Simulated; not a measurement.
**LaC2 (I4/mmm): electron–phonon coupling and resistivity**

How good a conductor is LaC2 (I4/mmm) when only phonons scatter, and how much computing does the answer need?

Calculated with an electronic-structure code; DFT PBEsol, scalar-relativistic, plane waves, PAW.

## 1. Starting point

The structure is tetragonal, space group I4/mmm (No. 139). The conventional cell has a = 3.934 Å, b = 3.934 Å, c = 6.572 Å, α = 90.00°, β = 90.00°, γ = 90.00°. Nearest to La lie 10 C at 2.65 to 2.85 Å. C has 1 C at 1.27 Å and 5 La at 2.65 to 2.85 Å nearest. Farther neighbours are not listed.

Structure file:

```cif
data_structure
_symmetry_space_group_name_H-M 'I4/mmm'
_symmetry_Int_Tables_number 139
_cell_length_a 3.9340
_cell_length_b 3.9340
_cell_length_c 6.5720
_cell_angle_alpha 90.000
_cell_angle_beta 90.000
_cell_angle_gamma 90.000
_cell_volume 101.71
loop_
_atom_site_label
_atom_site_type_symbol
_atom_site_symmetry_multiplicity
_atom_site_Wyckoff_symbol
_atom_site_fract_x
_atom_site_fract_y
_atom_site_fract_z
_atom_site_occupancy
La1 La 2 a 0.00000 0.00000 0.00000 1
C1 C 4 e 0.00000 0.00000 0.40300 1
```

## 2. Rough relaxation

Large forces or a large pressure at the start call for a first relaxation with loose thresholds.

The input, input.yaml:

```yaml
crystal:
  lattice:
    - [-1.967, 1.967, 3.286]
    - [1.967, -1.967, 3.286]
    - [1.967, 1.967, -3.286]
  atoms:
    - { symbol: La, position: [0.0, 0.0, 0.0] }
    - { symbol: C, position: [0.403, 0.403, 0.0] }
    - { symbol: C, position: [0.597, 0.597, 0.0] }
kpoints:
  mp_grid: { grid: [8, 8, 8] }
hamiltonian:
  xc: pbesol
scf:
  occupations: { method: gaussian, width: 0.1 }
output:
  forces: true
  stress: true
  eigenvalues: true
relax:
  adjacent_minimum: "off"
  f_tol: 0.05
  max_steps: 80
  cell: { stress_tol: 0.5 }
```

On the command line:

```
> dft run input.yaml --threads 8 --pin off --max-ram 16384MiB --backend cpu --events-out ev --progress --plain --runs-dir out
```

Numbers of over 12 decimals in the logs are rounded to 6 here.

What it wrote:

```text
The last accepted step is kept in <dir> (removed where the run ends without a failure and the disk answers)
Engine: dft, aarch64-unknown-linux-gnu
Pseudopotentials: kind: paw
Pseudopotential: La, paw, valence charge 11, recommended cutoff 420 eV (normal), La.paw
Pseudopotential: C, paw, valence charge 4, recommended cutoff 420 eV (normal), C.paw
Functional definition: PBEsol
  exchange = pbesol_x
  correlation = pbesol_c
Crystal: 3 atoms, lattice volume = 50.855 Å³
Basis set: ecut = 420 eV, 1007 PW (Γ), exchange–correlation on 60×60×60 points (8 copies of the dense FFT grid, shifted against one another)
Bands: 14, of which v1, the nominal top of the filled ones, is band 10 counted from 1 (9 counted from 0)
Symmetry: 16 space group operations
Space group: I4/mmm (ITA 139), of the structure as read, at distance tolerance 3.7e-5 Å
k-points: 59 of 512
Non-local potential: La, projectors of the file, l = 0: 3, l = 1: 2, l = 2: 2, l = 3: 3
Non-local potential: C, projectors of the file, l = 0: 2, l = 1: 2, l = 2: 1
PAW form: soft (Blöchl's): semilocal exchange-correlation on the pseudo side does not see the compensation charge
PAW frozen core: La, regenerated for the run's functional, and the local potential with it (the file was generated under x = pbe(κ = 0.804, μ = 0.219515), c = pbe(β = 0.066725))
PAW frozen core: C, regenerated for the run's functional, and the local potential with it (the file was generated under x = pbe(κ = 0.804, μ = 0.219515), c = pbe(β = 0.066725))
PAW one-centre angular grid: La, 590 points (default); XC on 64 Gauss nodes
PAW one-centre angular grid: C, 110 points (default); XC on 64 Gauss nodes
Initial density: superposition of atomic densities (neutral atoms: chi_scale 0, normalization atom), corrected by the library's trained network
Initial wavefunctions: pseudopotential atomic-orbital guess
Functional: x = pbesol(κ = 0.804, μ = 0.123457), c = pbesol(β = 0.046)
SCF iter   1: F=—  HF=-6655.022900 eV  |F-HF|=—  |Δ(HF+E_count)|=         —  Δρ=5.52e-3  dr2=1.93e-2  ethr=1.77e-3  ⟨swp⟩=4.1  Hψ=3791  notcnv=0
preconditioner: auto → Kerker (q_TF=auto, 2.315 Å⁻¹)  [metal: Δε(μ)=0.046 eV  Ē_g=11.278 eV  σ=0.100 eV  W_gap=0.25  n_scr=14 (ndim 8)  ℏωp=21.5 eV  f_vac=0.000  D(μ)=0.96/eV (n_scr^D=0)]
SCF iter   2: F=—  HF=-6655.018790 eV  |F-HF|=—  |Δ(HF+E_count)|=   4.11e-3  Δρ=2.36e-3  dr2=3.56e-3  ethr=1.01e-4  ⟨swp⟩=2.5  Hψ=1698  notcnv=0
SCF iter   3: F=—  HF=-6655.018427 eV  |F-HF|=—  |Δ(HF+E_count)|=   3.63e-4  Δρ=6.45e-4  dr2=2.77e-4  ethr=1.87e-5  ⟨swp⟩=2.0  Hψ=1103  notcnv=0
SCF iter   4: F=—  HF=-6655.018434 eV  |F-HF|=—  |Δ(HF+E_count)|=   6.53e-6  Δρ=1.52e-4  dr2=1.23e-5  ethr=1.46e-6  ⟨swp⟩=2.5  Hψ=1311  notcnv=0
SCF iter   5: F=—  HF=-6655.018436 eV  |F-HF|=—  |Δ(HF+E_count)|=   2.59e-6  Δρ=3.60e-5  dr2=5.37e-7  ethr=6.49e-8  ⟨swp⟩=2.4  Hψ=1207  notcnv=0
SCF iter   6: F=-6655.018437 eV  HF=-6655.018437 eV  |F-HF|=3.83e-9  |Δ(HF+E_count)|=   3.29e-7  Δρ=6.97e-6  dr2=1.98e-8  ethr=5.26e-10  ⟨swp⟩=7.0  Hψ=4425  notcnv=0
SCF 1 converged in 6 iterations: F = -6655.018437 eV  dr2 = 1.98e-8
  greatest PAW one-centre occupation: 0.972 electrons in one spin orbital (limit 2), on the La atom at site 0 (counted from 0), in its partial waves of l = 0
relax step   1: F+E_penalty+E_count = -6655.01843679 eV  Δ(F+E_penalty+E_count) = +0.000e0 eV  max|allowed force component| = 1.280e0 eV/Å  Δτ_max = 0.0000 Å  P = -1.137 GPa  Ω = 50.855 Å³  (6 SCF iters, dr2 threshold 1.00e-7 eV, accepted)
Crystal: 3 atoms, lattice volume = 45.925 Å³
Basis set: ecut = 420 eV, 903 PW (Γ), exchange–correlation on 60×60×60 points (8 copies of the dense FFT grid, shifted against one another)
Initial density: handed on by an earlier stage of this run
Initial wavefunctions: those handed on with the density
iter 1 solved again at ethr=1.65e-4 eV; its pass at ethr=3.10e-3 eV (dr2=3.13e-2 eV) is discarded
SCF iter   1: F=—  HF=-6654.962890 eV  |F-HF|=—  |Δ(HF+E_count)|=         —  Δρ=7.75e-3  dr2=3.15e-2  ethr=1.65e-4  ⟨swp⟩=2.0  Hψ=7362  notcnv=0
preconditioner: auto → Kerker (q_TF=auto, 2.355 Å⁻¹)  [metal: Δε(μ)=0.095 eV  Ē_g=11.585 eV  σ=0.100 eV  W_gap=0.44  n_scr=14 (ndim 8)  ℏωp=22.6 eV  f_vac=0.000  D(μ)=0.68/eV (n_scr^D=0)]
SCF iter   2: F=—  HF=-6654.955659 eV  |F-HF|=—  |Δ(HF+E_count)|=   7.23e-3  Δρ=3.70e-3  dr2=6.56e-3  ethr=1.65e-4  ⟨swp⟩=2.5  Hψ=1144  notcnv=0
SCF iter   3: F=—  HF=-6654.954051 eV  |F-HF|=—  |Δ(HF+E_count)|=   1.61e-3  Δρ=9.59e-4  dr2=4.69e-4  ethr=3.45e-5  ⟨swp⟩=2.1  Hψ=1349  notcnv=0
SCF iter   4: F=—  HF=-6654.954028 eV  |F-HF|=—  |Δ(HF+E_count)|=   2.28e-5  Δρ=1.88e-4  dr2=1.63e-5  ethr=2.47e-6  ⟨swp⟩=2.1  Hψ=1325  notcnv=0
SCF iter   5: F=—  HF=-6654.954031 eV  |F-HF|=—  |Δ(HF+E_count)|=   2.69e-6  Δρ=3.66e-5  dr2=5.32e-7  ethr=8.57e-8  ⟨swp⟩=2.2  Hψ=1379  notcnv=0
SCF iter   6: F=-6654.954031 eV  HF=-6654.954031 eV  |F-HF|=1.88e-10  |Δ(HF+E_count)|=   1.72e-7  Δρ=5.57e-6  dr2=1.40e-8  ethr=1.58e-9  ⟨swp⟩=6.0  Hψ=4311  notcnv=0
SCF 2 converged in 6 iterations: F = -6654.954031 eV  dr2 = 1.40e-8
relax step   2: F+E_penalty+E_count = -6654.95403085 eV  Δ(F+E_penalty+E_count) = +6.441e-2 eV  max|allowed force component| = 8.656e-2 eV/Å  Δτ_max = 0.0262 Å  P = +9.346 GPa  Ω = 45.925 Å³  energy of the carried Pulay correction = +6.619e-3 eV  (6 SCF iters, dr2 threshold 3.00e-7 eV, rejected (line search))
Crystal: 3 atoms, lattice volume = 49.590 Å³
Basis set: ecut = 420 eV, 967 PW (Γ), exchange–correlation on 60×60×60 points (8 copies of the dense FFT grid, shifted against one another)
iter 1 solved again at ethr=2.09e-4 eV; its pass at ethr=3.10e-3 eV (dr2=3.98e-2 eV) is discarded
SCF iter   1: F=—  HF=-6655.055766 eV  |F-HF|=—  |Δ(HF+E_count)|=         —  Δρ=7.64e-3  dr2=3.99e-2  ethr=2.09e-4  ⟨swp⟩=1.1  Hψ=7357  notcnv=0
preconditioner: auto → Kerker (q_TF=auto, 2.325 Å⁻¹)  [metal: Δε(μ)=0.113 eV  Ē_g=11.252 eV  σ=0.100 eV  W_gap=0.48  n_scr=14 (ndim 8)  ℏωp=21.7 eV  f_vac=0.000  D(μ)=0.87/eV (n_scr^D=0)]
SCF iter   2: F=—  HF=-6655.045904 eV  |F-HF|=—  |Δ(HF+E_count)|=   9.86e-3  Δρ=3.21e-3  dr2=6.58e-3  ethr=2.09e-4  ⟨swp⟩=2.1  Hψ=1147  notcnv=0
SCF iter   3: F=—  HF=-6655.044067 eV  |F-HF|=—  |Δ(HF+E_count)|=   1.84e-3  Δρ=9.10e-4  dr2=4.66e-4  ethr=3.46e-5  ⟨swp⟩=2.1  Hψ=1408  notcnv=0
SCF iter   4: F=—  HF=-6655.044036 eV  |F-HF|=—  |Δ(HF+E_count)|=   3.14e-5  Δρ=1.86e-4  dr2=2.01e-5  ethr=2.45e-6  ⟨swp⟩=2.5  Hψ=1387  notcnv=0
SCF iter   5: F=—  HF=-6655.044040 eV  |F-HF|=—  |Δ(HF+E_count)|=   4.19e-6  Δρ=4.01e-5  dr2=7.22e-7  ethr=1.06e-7  ⟨swp⟩=2.3  Hψ=1330  notcnv=0
SCF iter   6: F=—  HF=-6655.044038 eV  |F-HF|=—  |Δ(HF+E_count)|=   1.34e-6  Δρ=7.96e-6  dr2=2.91e-8  ethr=3.80e-9  ⟨swp⟩=2.3  Hψ=1286  notcnv=0
SCF iter   7: F=-6655.044039 eV  HF=-6655.044039 eV  |F-HF|=7.37e-11  |Δ(HF+E_count)|=   1.19e-8  Δρ=1.17e-6  dr2=7.00e-10  ethr=1.58e-11  ⟨swp⟩=6.3  Hψ=4334  notcnv=0
the search or the solves at the SCF's close seem to have found levels that the self-consistency loop had missed (the run counts 1). By its estimate they hold under 1e-12 electrons; where the run keeps them, the occupations were computed again with them
SCF 3 converged in 7 iterations: F = -6655.044039 eV  dr2 = 7.00e-10
relax step   3: F+E_penalty+E_count = -6655.04403850 eV  Δ(F+E_penalty+E_count) = -2.560e-2 eV  max|allowed force component| = 1.254e-1 eV/Å  Δτ_max = 0.0122 Å  P = -0.118 GPa  Ω = 49.590 Å³  energy of the carried Pulay correction = +1.637e-3 eV  (7 SCF iters, accepted)
[...]
relax step   4: F+E_penalty+E_count = -6655.04444369 eV  Δ(F+E_penalty+E_count) = -4.052e-4 eV  max|allowed force component| = 9.452e-3 eV/Å  Δτ_max = 0.0014 Å  P = +0.022 GPa  Ω = 49.459 Å³  energy of the carried Pulay correction = +1.809e-3 eV  (3 SCF iters, dr2 threshold 3.00e-7 eV, accepted)
Initial wavefunctions: pseudopotential atomic-orbital guess (no wavefunctions were taken with the density)
iter 1 solved again at ethr=1.17e-7 eV; its pass at ethr=3.10e-3 eV (dr2=2.23e-5 eV) is discarded
SCF iter   1: F=—  HF=-6655.042855 eV  |F-HF|=—  |Δ(HF+E_count)|=         —  Δρ=9.33e-5  dr2=9.32e-7  ethr=1.17e-7  ⟨swp⟩=3.6  Hψ=6544  notcnv=0
preconditioner: auto → Kerker (q_TF=auto, 2.326 Å⁻¹)  [metal: Δε(μ)=0.062 eV  Ē_g=11.331 eV  σ=0.100 eV  W_gap=0.33  n_scr=14 (ndim 8)  ℏωp=21.8 eV  f_vac=0.000  D(μ)=0.82/eV (n_scr^D=0)]
SCF iter   2: F=—  HF=-6655.042854 eV  |F-HF|=—  |Δ(HF+E_count)|=   6.01e-7  Δρ=4.96e-5  dr2=2.86e-7  ethr=4.91e-9  ⟨swp⟩=2.3  Hψ=1146  notcnv=0
SCF iter   3: F=—  HF=-6655.042854 eV  |F-HF|=—  |Δ(HF+E_count)|=   3.24e-7  Δρ=5.86e-6  dr2=1.89e-8  ethr=1.50e-9  ⟨swp⟩=2.5  Hψ=1181  notcnv=0
SCF iter   4: F=-6655.042854 eV  HF=-6655.042854 eV  |F-HF|=4.71e-10  |Δ(HF+E_count)|=   2.83e-9  Δρ=1.78e-6  dr2=1.40e-9  ethr=1.58e-11  ⟨swp⟩=5.1  Hψ=3137  notcnv=0
SCF 5 converged in 4 iterations: F = -6655.042854 eV  dr2 = 1.40e-9
relax step   5: F+E_penalty+E_count = -6655.04285441 eV  Δ(F+E_penalty+E_count) = +1.589e-3 eV  max|allowed force component| = 1.104e-2 eV/Å  Δτ_max = 0.0000 Å  P = -0.028 GPa  Ω = 49.459 Å³  stress off target by 3.94e-2 GPa  SCF on the basis re-selected at this cell (its energy is not comparable with the rows above)  (4 SCF iters)
basis re-selected at this cell: Δ(F+E_penalty+E_count) = +1.589e-3 eV, ΔP = -0.050 GPa vs the last step (what re-selecting the basis moved, of the pressure what is left beyond the Pulay correction that the steps carried, after the strain that the cell walked since its last selection, with what the two solves' SCF thresholds leave and, on support functions, any second-order correction that the steps lacked; it is no m [...]
SCF converged after 4 iterations
Free energy (F): -6655.042854 eV
Harris-Foulkes:  -6655.042854 eV  (|F-HF|=4.71e-10)
Internal energy: -6655.038771 eV  (E = F + TS)
E sigma→0 (E₀):  -6655.040813 eV
Entropy (-TS):   -0.004084 eV (-1.361 meV/atom)
Fermi energy:    10.593451 eV
--- Per-component energies (eV) ---
  E_band       = -22.459504
  E_kinetic    = 365.656623
  E_local      = -496.574885  (includes V_loc(G=0)·N_el)
  E_nonlocal   = 153.395686
  E_hartree    = 148.786492
  E_xc         = -232.635987
  E_vxc        = -264.327390  (∫ρ·V_xc dr)
  E_paw        = -5519.084150  (= ΣΔE_a)
  E_vpaw       = -78.182128  (= ΣTr[D̂ρ^β])
  E_aug_tail   = 0.000013  (compensation charges beyond the density's cutoff)
  E_ewald      = -1074.794275
  E_core_change = 0.211710  (= ΣΔE_core)
  E_smearing   = -0.004084  (= −TS)
  E_closure    = 0.000000  (closes the sum)
  Σ components = -6655.042854   (vs F -6655.042854, Δ=0.00e0)
--- Forces (eV/Å), atoms counted from 1 ---
  atom   1  La     0.00000000     0.00000000     0.00000000
  atom   2  C      0.00000000    -0.00000000    -0.01103852
  atom   3  C     -0.00000000    -0.00000000     0.01103852
  max |Σ_I F_I| component: 7.63e-17 eV/Å
--- Stress (GPa, compression-positive) ---
       -0.022671       0.000000      -0.000000
        0.000000      -0.022671      -0.000000
       -0.000000      -0.000000      -0.039423
  P = ⅓ Tr σ = -0.0283 GPa (-0.283 kbar)
--- Band table (eV; the first three rows and the last of 59) ---
  k-point 0: bands = [... 6 lower, 5.7826, 7.4741, 7.4741, 10.4981, 10.4981, 11.1622, 12.6196, 13.2860]
  k-point 1: bands = [... 6 lower, 5.8043, 6.7836, 7.4142, 9.9827, 11.1369, 11.7327, 12.8741, 13.2133]
  k-point 2: bands = [... 6 lower, 5.7410, 6.6207, 7.4174, 9.1271, 12.3219, 12.6380, 13.0434, 13.1503]
  k-point 58: bands = [... 6 lower, 7.3034, 7.3034, 7.9948, 9.8718, 13.0493, 13.0834, 13.1105, 13.1105]
--- Relaxed structure (4 steps of the walk, 3 accepted, 1 SCFs on fresh bases) ---
  F+E_penalty+E_count = -6655.04285441 eV   max|allowed force component| = 1.104e-2 eV/Å   (the final SCF, on the basis selected at the relaxed cell)
  cell:  # Å, volume = 49.4589 Å³
    - [-1.946160, 1.946160, 3.264581]
    - [1.946160, -1.946160, 3.264581]
    - [1.946160, 1.946160, -3.264581]
  atoms:
    - { symbol: La, position: [1.7597113775378447e-19, 1.7597113775378447e-19, 0] }
    - { symbol: C, position: [0.400924, 0.400924, 0] }
    - { symbol: C, position: [0.599076, 0.599076, 0] }
```

Run time: 2.1 s. Hardware: 8 threads of Arm Neoverse V2, shared host; peak memory 0.42 GiB.

The steps of the relaxation:

```tsv
step	energy less that of the first step (eV)	largest force component (eV/Å)	pressure (GPa)	volume (Å³)
1	0.0000	1.2803	-1.14	50.86
2	0.0644	0.0866	9.35	45.93
3	-0.0256	0.1254	-0.12	49.59
4	-0.0260	0.0095	0.02	49.46
5*	-0.0244	0.0110	-0.03	49.46
```

Relaxation steps marked * repeat the geometry before them on a plane-wave basis chosen anew for their cell, so energy and pressure can jump there. Relaxation step 2 was tried and not accepted.

Forces are held to the 16 operations that the run works with; a distortion that breaks them can't arise in this run.

```tsv
conventional cell, symmetrised	before	after	change
a (Å)	3.934	3.892	-1.1 %
b (Å)	3.934	3.892	-1.1 %
c (Å)	6.572	6.529	-0.7 %
volume (Å³/atom)	16.95	16.49	-2.7 %
```

The atoms that moved most (Å, as changes of fractional coordinates times the final cell):

```tsv
atom	dx	dy	dz	length
C3	0.000	0.000	0.014	0.014
C2	0.000	0.000	-0.014	0.014
```

The relaxed structure:

```xyz
3
Lattice="-1.9462 1.9462 3.2646 1.9462 -1.9462 3.2646 1.9462 1.9462 -3.2646" Properties=species:S:1:pos:R:3 pbc="T T T"
La    0.0000    0.0000    0.0000
C     0.0000    0.0000    2.6177
C     0.0000    0.0000    3.9115
```

Numbers from this step:

```
pressure          : -0.02826 GPa
volume per atom   : 16.49 Å³
metallic on mesh  : yes
gap on the k-mesh : 0 eV
```

The largest force is now 0.011 eV/Å and the largest stress component 0.039 GPa.

## 3. Relaxation

Lattice constant and positions set the bands and the force constants, so the cell is relaxed first.

input.yaml, the sections that differ from step 2:

```yaml
crystal:
  lattice:
    - [-1.9461602415, 1.9461602415, 3.2645807039]
    - [1.9461602415, -1.9461602415, 3.2645807039]
    - [1.9461602415, 1.9461602415, -3.2645807039]
  atoms:
    - { symbol: La, position: [0.0, 0.0, 0.0] }
    - { symbol: C, position: [0.4009236796, 0.4009236796, 0.0] }
    - { symbol: C, position: [0.5990763204, 0.5990763204, 0.0] }
kpoints:
  mp_grid: { grid: [10, 10, 10] }
relax:
  adjacent_minimum: "off"
  f_tol: 0.005
  max_steps: 80
  cell: { stress_tol: 0.05 }
# hamiltonian, scf, output: as in step 2
```

What it wrote:

```text
[the first part of the log is left out]
  E_paw        = -5519.105633  (= ΣΔE_a)
  E_vpaw       = -78.206393  (= ΣTr[D̂ρ^β])
  E_aug_tail   = 0.000013  (compensation charges beyond the density's cutoff)
  E_ewald      = -1075.054651
  E_core_change = 0.211710  (= ΣΔE_core)
  E_smearing   = -0.006463  (= −TS)
  E_closure    = 0.000000  (closes the sum)
  Σ components = -6655.037315   (vs F -6655.037315, Δ=0.00e0)
--- Forces (eV/Å), atoms counted from 1 ---
  atom   1  La    -0.00000000     0.00000000     0.00000000
[...]
-0.000000       0.006758       0.000000
        0.000000       0.000000      -0.007989
  P = ⅓ Tr σ = 0.0018 GPa (0.018 kbar)
--- Band table (eV; the first three rows and the last of 102) ---
[...]
--- Relaxed structure (4 steps of the walk, 3 accepted, 1 SCFs on fresh bases) ---
[...]
cell:  # Å, volume = 49.4272 Å³
    - [-1.944994, 1.944994, 3.266398]
    - [1.944994, -1.944994, 3.266398]
    - [1.944994, 1.944994, -3.266398]
  atoms:
    - { symbol: La, position: [0, 0, 0] }
    - { symbol: C, position: [0.400954, 0.400954, 0] }
    - { symbol: C, position: [0.599046, 0.599046, 0] }
```

Run time: 2.9 s. Hardware: 8 threads; peak memory 0.45 GiB.

Little changed from the start: no atom moved by 0.005 Å and no cell edge by 0.1 %.

This step gave:

| Item | Value |
| --- | --- |
| pressure | 0.001842 GPa |
| volume per atom | 16.48 Å³ |

The largest force is now 0.0020 eV/Å and the largest stress component 0.0080 GPa.

## 4. Tight relaxation

Residual forces and stress shift phonon frequencies, so the cell is relaxed again, with tight thresholds and the mesh and smearing of this input.

The input, input.yaml:

```yaml
crystal:
  lattice:
    - [-1.9449940157, 1.9449940157, 3.2663983644]
    - [1.9449940157, -1.9449940157, 3.2663983644]
    - [1.9449940157, 1.9449940157, -3.2663983644]
  atoms:
    - { symbol: La, position: [0.0, 0.0, 0.0] }
    - { symbol: C, position: [0.4009543691, 0.4009543691, 0.0] }
    - { symbol: C, position: [0.5990456309, 0.5990456309, 0.0] }
kpoints:
  mp_grid: { grid: [9, 9, 9] }
hamiltonian:
  xc: pbesol
scf:
  occupations: { method: methfessel_paxton, width: 0.2 }
output:
  forces: true
  stress: true
  eigenvalues: true
relax:
  adjacent_minimum: "off"
  f_tol: 0.001
  max_steps: 60
  cell: { stress_tol: 0.01 }
```

What it wrote:

```text
[the first part of the log is left out]
  E_paw        = -5519.084052  (= ΣΔE_a)
  E_vpaw       = -78.180829  (= ΣTr[D̂ρ^β])
  E_aug_tail   = 0.000013  (compensation charges beyond the density's cutoff)
  E_ewald      = -1074.853427
  E_core_change = 0.211710  (= ΣΔE_core)
  E_smearing   = -0.001950  (= −TS)
  E_closure    = 0.000000  (closes the sum)
  Σ components = -6655.031138   (vs F -6655.031138, Δ=0.00e0)
[...]
--- Stress (GPa, compression-positive) ---
        0.000202       0.000000       0.000000
        0.000000       0.000202       0.000000
        0.000000       0.000000      -0.000585
  P = ⅓ Tr σ = -0.0001 GPa (-0.001 kbar)
--- Band table (eV; the first three rows and the last of 75) ---
[...]
--- Relaxed structure (6 steps of the walk, 5 accepted, 2 SCFs on fresh bases) ---
[...]
cell:  # Å, volume = 49.4497 Å³
    - [-1.945889, 1.945889, 3.264883]
    - [1.945889, -1.945889, 3.264883]
    - [1.945889, 1.945889, -3.264883]
  atoms:
    - { symbol: La, position: [0, 0, 0] }
    - { symbol: C, position: [0.400940, 0.400940, 0] }
    - { symbol: C, position: [0.599060, 0.599060, 0] }
```

It took 3.6 s on 8 threads; peak memory 0.45 GiB.

Little changed from the start: no atom moved by 0.005 Å and no cell edge by 0.1 %.

Numbers from this step:

```yaml
pressure: -6.06e-5 GPa
```

The largest force is now zero by symmetry and the largest stress component 5.9e-4 GPa, small enough for phonons.

[end of part 1 of 4]

[Logs are printed without paths, hosts, clocks, repeated set-up lines and the standing remarks that a program may print on its own settings, such as how far it seeks lower states.]

[Hosts, paths, dates, database ids (printed as entryN), source tags and the programs' standing remarks are cut or masked in the printed files.]
